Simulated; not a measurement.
# Electron–phonon scattering in TiCo (Pm-3m), part 3 of 5

Question: is the lattice of TiCo (Pm-3m) stable, and if so, what are its coupling constant and resistivity?

DFT PBE, scalar-relativistic, plane waves, PAW; PAW set soft_1.

So far. Step 3 (Phonons by linear response: q 2×2×2, k 6×6×6): Among the solved wavevectors the lowest mode, translations apart, is -187 cm⁻¹, imaginary. Step 4 (Lattice stability: q 2×2×2, k 8×8×8): Among the solved wavevectors the lowest mode, translations apart, is 142 cm⁻¹, so these are real on this k mesh. The relaxed cell has a = 2.985 Å (conventional setting).

### Step 5. Electron–phonon run: q 2×2×2, k 8×8×8, scattering 12×12×12

Phonons, couplings and the Boltzmann equation in one run.

Input file input.yaml:

```yaml
crystal:
  lattice:
    - [2.9853474129, 0.0, 0.0]
    - [0.0, 2.9853474129, 0.0]
    - [0.0, 0.0, 2.9853474129]
  atoms:
    - { symbol: Ti, position: [0.0, 0.0, 0.0] }
    - { symbol: Co, position: [0.5, 0.5, 0.5], spin: 1.09 }
kpoints:
  mp_grid: { grid: [8, 8, 8] }
hamiltonian:
  xc: pbe
  pseudopotentials: { kind: paw, paw: { folder: soft_1 } }
scf:
  occupations: { method: gaussian, width: 0.15 }
output:
  eigenvalues: true
  populations: true
magnetization:
  spin_polarized: true
phonons:
  method: dfpt
  qmesh: [2, 2, 2]
  temperatures: { t_max: 1000, t_step: 50 }
  qpath:
    path:
      - [[0.0, 0.0, 0.0], [0.0, 0.5, 0.0], [0.5, 0.5, 0.0], [0.0, 0.0, 0.0], [0.5, 0.5, 0.5], [0.0, 0.5, 0.0]]
      - [[0.5, 0.5, 0.5], [0.5, 0.5, 0.0]]
    npoints: 10
  electrical_resistivity:
    mesh: [12, 12, 12]
    temperatures: [20.0, 50.0, 77.0, 100.0, 150.0, 200.0, 300.0, 400.0, 600.0, 800.0]
```

The run is started by

```
dft run input.yaml --threads 4 --pin off --max-ram 20480MiB --backend cpu --events-out ev --progress --plain --runs-dir out
```

Numbers of over 12 decimals in the logs are rounded to 6 here.

What it wrote:

```text
[...]
Crystal: 2 atoms, lattice volume = 26.606 Å³
Basis set: ecut = 420 eV, 485 PW (Γ), exchange–correlation on 40×40×40 points (8 copies of the dense FFT grid, shifted against one another)
Bands: 20, of which v1, the nominal top of the filled ones, is band 15 counted from 1 (14 counted from 0)
Symmetry: 48 space group operations
[...]
k-points: 35 of 512
[...]
Starting moments: Σ|m| = 1.09 μB on 1 of 2 sites
[...]
SCF 1 converged in 13 iterations: F = -7626.630215 eV  dr2 = 1.77e-8
[...]
SCF iter  10: F=-7626.630215 eV  HF=-7626.630215 eV  |F-HF|=0.00e0  |Δ(HF+E_count)|=  3.64e-12  Δρ=1.21e-8 (↑1.21e-8 ↓1.15e-8)  dr2=7.92e-14  dr2_m=5.13e-15  M=0.905 μB ∫|m|=1.136 μB  ethr=1.00e-12  ⟨swp⟩=3.7  Hψ=5090  notcnv=0
SCF 2 converged in 10 iterations: F = -7626.630215 eV  dr2 = 7.92e-14
[...]
SCF iter   5: F=-7626.630215 eV  HF=-7626.630215 eV  |F-HF|=9.09e-13  |Δ(HF+E_count)|=  1.82e-12  Δρ=6.73e-8 (↑5.45e-8 ↓6.73e-8)  dr2=3.68e-12  dr2_m=1.13e-14  M=0.905 μB ∫|m|=1.136 μB  ethr=1.00e-12  ⟨swp⟩=1.6  Hψ=1882  notcnv=0
SCF 3 converged in 5 iterations: F = -7626.630215 eV  dr2 = 3.68e-12
[...]
SCF iter  10: F=-7626.630215 eV  HF=-7626.630215 eV  |F-HF|=0.00e0  |Δ(HF+E_count)|=  3.64e-12  Δρ=1.31e-8 (↑1.31e-8 ↓1.19e-8)  dr2=9.80e-14  dr2_m=5.31e-15  M=0.905 μB ∫|m|=1.136 μB  ethr=1.00e-12  ⟨swp⟩=1.4  Hψ=3140  notcnv=0
SCF 4 converged in 10 iterations: F = -7626.630215 eV  dr2 = 9.80e-14
[...]
SCF converged after 10 iterations
Magnetization: 0.9053 μB (14.9527 up, 14.0473 down)
Absolute magnetization: 1.1396 μB (∫|ρ↑−ρ↓|, with the PAW one-centre terms)
[...]
Per-site moments (μB) at R_I (Å): [(-0.037077, 1.066472), (1.014346, 1.066472)]
Free energy (F): -7626.630215 eV
[...]
Internal energy: -7626.609917 eV  (E = F + TS)
E sigma→0 (E₀):  -7626.620066 eV
Entropy (-TS):   -0.020298 eV (-10.149 meV/atom)
Fermi energy:    16.556559 eV
[...]
--- Band table (eV; the first three rows and the last of 70) ---
  k-point 0 ↑: bands = [... 11 lower, 14.6976, 14.6976, 14.6976, 17.0788, 17.0788, 19.2935, 19.2935, 19.2935, ... 1 higher]
  k-point 1 ↑: bands = [... 11 lower, 14.6753, 14.6753, 14.7454, 16.9485, 17.1253, 18.9041, 18.9041, 19.2344, ... 1 higher]
  k-point 2 ↑: bands = [... 11 lower, 14.6286, 14.6286, 14.8662, 16.5936, 17.0931, 18.1397, 18.1397, 19.0860, ... 1 higher]
  k-point 34 ↓: bands = [... 11 lower, 14.4937, 14.4937, 14.4937, 16.7001, 16.7001, 19.7529, 19.7529, 23.7562, ... 1 higher]
[...]
ASR residual: 1.035e-5 → 0.000e0 eV/Å²; symmetrization residual: 9.947e-8 eV/Å²
  ASR residual per site (eV/Å²): 1.04e-5 9.14e-6
  Γ frequencies (cm⁻¹): 0.00 0.00 0.00 225.50 225.50 225.50
--- Phonons (arbitrary-q DFPT): 4 irreducible q on the 2×2×2 mesh ---
[...]
interpolated dispersion: 62 rows × 6 modes
[...]
--- Electrical resistivity: potentials and phonons of a 2×2×2 supercell ---
  scattering by harmonic phonons alone, with no dipole-dipole term; scattering by other electrons, impurities, surfaces and spin disorder is left out, and so is spin–orbit coupling
  the resistivity is that of a variational response, whose dependence on the energy is improved iteratively
  at the Fermi level of each mesh (of a tensor a third of its trace):
           mesh   spin    states/(eV spin)  plasma energy (eV)         λ      λ_tr    ħω_log (meV)
       12×12×12     up              1.4948              4.3007    0.6144    0.6426          21.196
       12×12×12   down              0.2437              2.2524    0.1639    0.1813          23.504
          6×6×6     up              1.8453              4.3823    0.7542    0.7921          21.393
          6×6×6   down              0.2593              2.3173    0.1635    0.1705          23.993
          3×3×3     up              3.5162              3.3455    1.3776    1.3747          22.101
          3×3×3   down              0.2611              1.8565    0.1095    0.1312          21.313
  resistivity on the deck's mesh, µΩ·cm:
     T (K)       trace/3  mesh converged            xx            yy            zz    lowest order   relaxation time
     20.00     2.7603e-3              no     2.7603e-3     2.7603e-3     2.7603e-3       8.0341e-3         4.6210e-3
     50.00     3.5175e-1              no     3.5175e-1     3.5175e-1     3.5175e-1       5.9184e-1         3.6924e-1
     77.00      1.6336e0             yes      1.6336e0      1.6336e0      1.6336e0        2.1889e0          1.5902e0
    100.00      3.2502e0              no      3.2502e0      3.2502e0      3.2502e0        3.9329e0          3.0868e0
    150.00      7.1684e0              no      7.1684e0      7.1684e0      7.1684e0        7.9951e0          6.7104e0
    200.00      1.1004e1              no      1.1004e1      1.1004e1      1.1004e1        1.2069e1          1.0285e1
    300.00      1.8241e1              no      1.8241e1      1.8241e1      1.8241e1        2.0128e1          1.7074e1
    400.00      2.5091e1              no      2.5091e1      2.5091e1      2.5091e1        2.8158e1          2.3533e1
    600.00      3.7886e1              no      3.7886e1      3.7886e1      3.7886e1        4.4361e1          3.5674e1
    800.00      4.9661e1              no      4.9661e1      4.9661e1      4.9661e1        6.0855e1          4.6946e1
  mean free path at 20 K (of a tensor a third of its trace): 79396 nm by what each carries, 30161 by the Fermi surface alone
[...]
Hall coefficient in a weak field at 77 K (a third of the trace): 5.348e-10 m³/C (as a tensor it moves by 27.6 % between the two finest meshes); by each state's relaxation time: 4.366e-10 m³/C; by a constant relaxation time: (none: it, or that of a finer mesh, parts from a neighbouring mesh's by over half of the finer one's)
[...]
the resistivity times a path that all electrons share, by the Fermi surface of the deck's mesh alone (a third of the trace): 8.325e-16 Ω·m²
  not converged in the mesh (λ; λ_tr; the resistivity at 20 K by 42.50 %; the resistivity at 50 K by 3.90 %; the resistivity at 100 K by 3.69 %; the resistivity at 150 K by 7.79 %; the resistivity at 200 K by 9.35 %; the resistivity at 300 K by 9.50 %; the resistivity at 400 K by 8.05 %; the resistivity at 600 K by 6.48 %; the resistivity at 800 K by 6.30 %): between neighbouring meshes, the two finest first, λ moves [...]
  vibrations of 8 cells: unjudged by the run; compare a larger repeat
  the changes of the potential over all sites missed a rigid shift's by 0.00 % (the site terms' by 0.01 %)
--- Löwdin populations: 2 sites ---
  site symbol       q [e]    m [muB]
     0     Ti     11.8649    -0.0567
     1     Co     16.7710     1.0057
  spilling = 0.012553 (of n_electrons = 29.000000)
```

Wall time 61 s (4 threads of Arm Neoverse V2, shared host); peak memory 0.92 GiB.

This step gave:

| Quantity | Value |
| --- | --- |
| resistivity at 300 K | 18.24 μΩ cm |
| resistivity times mean free path | 8.325, 8.325, 8.325 × 10⁻¹⁶ Ω m² (xx, yy, zz) |
| coupling λ by branch | 0.117, 0.115, 0.13, 0.0626, 0.0662, 0.0603 (branches by rank of frequency) |
| coupling constant λ, spin up | 0.6144 |
| coupling constant λ, spin down | 0.1639 |
| log mean phonon energy ħω_log, spin up | 21.2 meV |
| log mean phonon energy ħω_log, spin down | 23.5 meV |
| density of states at the Fermi level, spin up | 1.495 states/eV a spin and cell |
| density of states at the Fermi level, spin down | 0.2437 states/eV a spin and cell |
| transport coupling constant λ_tr, spin up | 0.6426, 0.6426, 0.6426 (xx, yy, zz) |
| transport coupling constant λ_tr, spin down | 0.1813, 0.1813, 0.1813 (xx, yy, zz) |
| Drude plasma energy, spin up | 4.301, 4.301, 4.301 eV (xx, yy, zz) |
| Drude plasma energy, spin down | 2.252, 2.252, 2.252 eV (xx, yy, zz) |

One curve a spin channel. The Eliashberg function α²F by phonon energy:

```
phonon energy (meV)   α²F up  α²F tr up  α²F down  α²F tr down
                  2        0          0         0            0
                  4   5.5e-4     3.2e-4    3.3e-4       2.2e-4
                  6  0.00254    0.00159   0.00105       7.5e-4
                  8  0.00881    0.00589   0.00214      0.00156
                 10   0.0181     0.0157   0.00311      0.00271
                 12   0.0363     0.0340   0.00429      0.00404
                 14   0.0663     0.0648   0.00679      0.00763
                 16    0.131      0.132    0.0133       0.0172
                 18    0.534      0.538    0.0775       0.0753
                 20     1.10       1.06     0.142        0.166
                 22   0.0973      0.106    0.0406       0.0456
                 24    0.133      0.158    0.0748       0.0854
                 26    0.195      0.257     0.150        0.172
                 28    0.239      0.281     0.211        0.199
                 30    0.194      0.221    0.0813       0.0829
                 32    0.243      0.256    0.0749       0.0779
                 34    0.253      0.268    0.0626       0.0648
                 36    0.133      0.129    0.0416       0.0525
                 38   0.0685     0.0584    0.0212       0.0301
                 40   0.0215     0.0119    6.8e-4      0.00155
```

Resistivity, by row:

| T (K) | ρ_xx (μΩ cm) | ρ_yy | ρ_zz | ρ by Ziman's lowest order, mean | ρ by relaxation times, mean | within 2 % of the coarser mesh |
| --- | --- | --- | --- | --- | --- | --- |
| 20 | 0.00276 | 0.00276 | 0.00276 | 0.008034 | 0.004621 | no |
| 50 | 0.3517 | 0.3517 | 0.3517 | 0.5918 | 0.3692 | no |
| 77 | 1.634 | 1.634 | 1.634 | 2.189 | 1.59 | yes |
| 100 | 3.25 | 3.25 | 3.25 | 3.933 | 3.087 | no |
| 150 | 7.168 | 7.168 | 7.168 | 7.995 | 6.71 | no |
| 200 | 11 | 11 | 11 | 12.07 | 10.29 | no |
| 300 | 18.24 | 18.24 | 18.24 | 20.13 | 17.07 | no |
| 400 | 25.09 | 25.09 | 25.09 | 28.16 | 23.53 | no |
| 600 | 37.89 | 37.89 | 37.89 | 44.36 | 35.67 | no |
| 800 | 49.66 | 49.66 | 49.66 | 60.85 | 46.95 | no |

By its own test the run is not converged in the mesh. λ = 0.551 and 18.2 μΩ cm at 300 K. The run's own test puts 10 % between its two finest meshes on the component of the resistivity at 300 K that moves most, so it is not converged. By the run's own test λ of one spin channel moves by 23 % between its two finest scattering meshes.

### Step 6. Resistivity: scattering mesh 20×20×20

The next rung changes the scattering mesh, which samples the Fermi surface.

Changes to input.yaml since step 5:

```diff
@@ -30,3 +30,3 @@
   electrical_resistivity:
-    mesh: [12, 12, 12]
+    mesh: [20, 20, 20]
     temperatures: [20.0, 50.0, 77.0, 100.0, 150.0, 200.0, 300.0, 400.0, 600.0, 800.0]
```

What it wrote:

```text
[...]
Crystal: 2 atoms, lattice volume = 26.606 Å³
Basis set: ecut = 420 eV, 485 PW (Γ), exchange–correlation on 40×40×40 points (8 copies of the dense FFT grid, shifted against one another)
Bands: 20, of which v1, the nominal top of the filled ones, is band 15 counted from 1 (14 counted from 0)
Symmetry: 48 space group operations
[...]
k-points: 35 of 512
[...]
Starting moments: Σ|m| = 1.09 μB on 1 of 2 sites
[...]
SCF 1 converged in 13 iterations: F = -7626.630215 eV  dr2 = 1.77e-8
[...]
SCF iter  10: F=-7626.630215 eV  HF=-7626.630215 eV  |F-HF|=0.00e0  |Δ(HF+E_count)|=  3.64e-12  Δρ=1.21e-8 (↑1.21e-8 ↓1.15e-8)  dr2=7.92e-14  dr2_m=5.13e-15  M=0.905 μB ∫|m|=1.136 μB  ethr=1.00e-12  ⟨swp⟩=3.7  Hψ=5090  notcnv=0
SCF 2 converged in 10 iterations: F = -7626.630215 eV  dr2 = 7.92e-14
[...]
SCF iter   5: F=-7626.630215 eV  HF=-7626.630215 eV  |F-HF|=9.09e-13  |Δ(HF+E_count)|=  1.82e-12  Δρ=6.73e-8 (↑5.45e-8 ↓6.73e-8)  dr2=3.68e-12  dr2_m=1.13e-14  M=0.905 μB ∫|m|=1.136 μB  ethr=1.00e-12  ⟨swp⟩=1.6  Hψ=1882  notcnv=0
SCF 3 converged in 5 iterations: F = -7626.630215 eV  dr2 = 3.68e-12
[...]
SCF iter  10: F=-7626.630215 eV  HF=-7626.630215 eV  |F-HF|=0.00e0  |Δ(HF+E_count)|=  3.64e-12  Δρ=1.31e-8 (↑1.31e-8 ↓1.19e-8)  dr2=9.80e-14  dr2_m=5.31e-15  M=0.905 μB ∫|m|=1.136 μB  ethr=1.00e-12  ⟨swp⟩=1.4  Hψ=3140  notcnv=0
SCF 4 converged in 10 iterations: F = -7626.630215 eV  dr2 = 9.80e-14
[...]
SCF converged after 10 iterations
Magnetization: 0.9053 μB (14.9527 up, 14.0473 down)
Absolute magnetization: 1.1396 μB (∫|ρ↑−ρ↓|, with the PAW one-centre terms)
[...]
Per-site moments (μB) at R_I (Å): [(-0.037077, 1.066472), (1.014346, 1.066472)]
Free energy (F): -7626.630215 eV
[...]
Internal energy: -7626.609917 eV  (E = F + TS)
E sigma→0 (E₀):  -7626.620066 eV
Entropy (-TS):   -0.020298 eV (-10.149 meV/atom)
Fermi energy:    16.556559 eV
[...]
--- Band table (eV; the first three rows and the last of 70) ---
  k-point 0 ↑: bands = [... 11 lower, 14.6976, 14.6976, 14.6976, 17.0788, 17.0788, 19.2935, 19.2935, 19.2935, ... 1 higher]
  k-point 1 ↑: bands = [... 11 lower, 14.6753, 14.6753, 14.7454, 16.9485, 17.1253, 18.9041, 18.9041, 19.2344, ... 1 higher]
  k-point 2 ↑: bands = [... 11 lower, 14.6286, 14.6286, 14.8662, 16.5936, 17.0931, 18.1397, 18.1397, 19.0860, ... 1 higher]
  k-point 34 ↓: bands = [... 11 lower, 14.4937, 14.4937, 14.4937, 16.7001, 16.7001, 19.7529, 19.7529, 23.7562, ... 1 higher]
[...]
ASR residual: 1.035e-5 → 0.000e0 eV/Å²; symmetrization residual: 9.947e-8 eV/Å²
  ASR residual per site (eV/Å²): 1.04e-5 9.14e-6
  Γ frequencies (cm⁻¹): 0.00 0.00 0.00 225.50 225.50 225.50
--- Phonons (arbitrary-q DFPT): 4 irreducible q on the 2×2×2 mesh ---
[...]
interpolated dispersion: 62 rows × 6 modes
[...]
--- Electrical resistivity: potentials and phonons of a 2×2×2 supercell ---
[...]
at the Fermi level of each mesh (of a tensor a third of its trace):
[...]
20×20×20     up              1.3565              4.3870    0.5577    0.5868          21.246
       20×20×20   down              0.2414              2.2624    0.1656    0.1811          23.376
       10×10×10     up              1.2147              4.0806    0.4898    0.5044          21.132
       10×10×10   down              0.2339              2.1977    0.1537    0.1687          23.504
          5×5×5     up              1.2248              4.2675    0.4472    0.4635          21.825
          5×5×5   down              0.3323              2.1836    0.1952    0.2018          23.372
  resistivity on the deck's mesh, µΩ·cm:
[...]
20.00     2.8606e-3              no     2.8606e-3     2.8606e-3     2.8606e-3       7.0644e-3         5.7343e-3
     50.00     3.3394e-1              no     3.3394e-1     3.3394e-1     3.3394e-1       5.6165e-1         3.4841e-1
     77.00      1.5511e0             yes      1.5511e0      1.5511e0      1.5511e0        2.0697e0          1.5037e0
    100.00      3.0790e0             yes      3.0790e0      3.0790e0      3.0790e0        3.7050e0          2.9196e0
    150.00      6.7595e0             yes      6.7595e0      6.7595e0      6.7595e0        7.4696e0          6.3285e0
    200.00      1.0339e1             yes      1.0339e1      1.0339e1      1.0339e1        1.1198e1          9.6689e0
    300.00      1.7100e1              no      1.7100e1      1.7100e1      1.7100e1        1.8571e1          1.6026e1
    400.00      2.3563e1              no      2.3563e1      2.3563e1      2.3563e1        2.6029e1          2.2143e1
    600.00      3.5811e1              no      3.5811e1      3.5811e1      3.5811e1        4.1367e1          3.3819e1
    800.00      4.7103e1              no      4.7103e1      4.7103e1      4.7103e1        5.7187e1          4.4662e1
[...]
vibrations of 8 cells: unjudged by the run; compare a larger repeat
[...]
--- Löwdin populations: 2 sites ---
  site symbol       q [e]    m [muB]
     0     Ti     11.8649    -0.0567
     1     Co     16.7710     1.0057
  spilling = 0.012553 (of n_electrons = 29.000000)
```

Elapsed: 2.5 min, on 4 threads; peak memory 3.5 GiB; 9.4 min of CPU time.

This step gave:

```yaml
resistivity_at_300_k: 17.1 μΩ cm
resistivity_times_mean_free_path: 8.401, 8.401, 8.401 × 10⁻¹⁶ Ω m² (xx, yy, zz)
coupling_lambda_by_branch: 0.104, 0.105, 0.113, 0.0595, 0.0619, 0.0552 (branches by rank of frequency)
coupling_constant_lambda_spin_up: 0.5577
coupling_constant_lambda_spin_down: 0.1656
log_mean_phonon_energy_omega_log_spin_up: 21.25 meV
log_mean_phonon_energy_omega_log_spin_down: 23.38 meV
density_of_states_at_the_fermi_level_spin_up: 1.357 states/eV a spin and cell
density_of_states_at_the_fermi_level_spin_down: 0.2414 states/eV a spin and cell
transport_coupling_constant_lambda_tr_spin_up: 0.5868, 0.5868, 0.5868 (xx, yy, zz)
transport_coupling_constant_lambda_tr_spin_down: 0.1811, 0.1811, 0.1811 (xx, yy, zz)
drude_plasma_energy_spin_up: 4.387, 4.387, 4.387 eV (xx, yy, zz)
drude_plasma_energy_spin_down: 2.262, 2.262, 2.262 eV (xx, yy, zz)
```

One curve a spin channel. The Eliashberg function α²F by phonon energy:

```csv
phonon energy (meV),α²F up,α²F tr up,α²F down,α²F tr down
2,8.3e-5,0,0,0
4,9.3e-4,3.2e-4,4.0e-4,1.0e-4
6,0.00314,0.00174,0.00125,8.0e-4
8,0.00675,0.00495,0.00208,0.00188
10,0.0162,0.0138,0.00271,0.00221
12,0.0325,0.0307,0.00379,0.00354
14,0.0609,0.0603,0.00655,0.00721
16,0.117,0.123,0.0123,0.0156
18,0.471,0.475,0.0766,0.0715
20,1.01,1.00,0.155,0.185
22,0.104,0.109,0.0416,0.0454
24,0.117,0.132,0.0733,0.0785
26,0.174,0.214,0.141,0.162
28,0.214,0.249,0.199,0.180
30,0.191,0.218,0.0732,0.0737
32,0.193,0.203,0.0701,0.0734
34,0.231,0.238,0.0610,0.0691
36,0.120,0.113,0.0382,0.0475
38,0.0573,0.0506,0.0153,0.0189
40,0.0293,0.0191,0.00136,0.00311
```

By its own test the run is not converged in the mesh. λ = 0.498 and 17.1 μΩ cm at 300 K, against 0.551 and 18.2 in the run with q 2×2×2, k 8×8×8, scattering 12×12×12 (-9.6 % and -6.2 %). By the run's own test λ of one spin channel moves by 12 % between its two finest scattering meshes.

(Part 3 of 5 ends here.)

[Logs are printed without paths, hosts, clocks, repeated set-up lines and the standing remarks that a program may print on its own settings, such as how far it seeks lower states.]

[Hosts, paths, dates, database ids (printed as entryN), source tags and the programs' standing remarks are cut or masked in the printed files.]
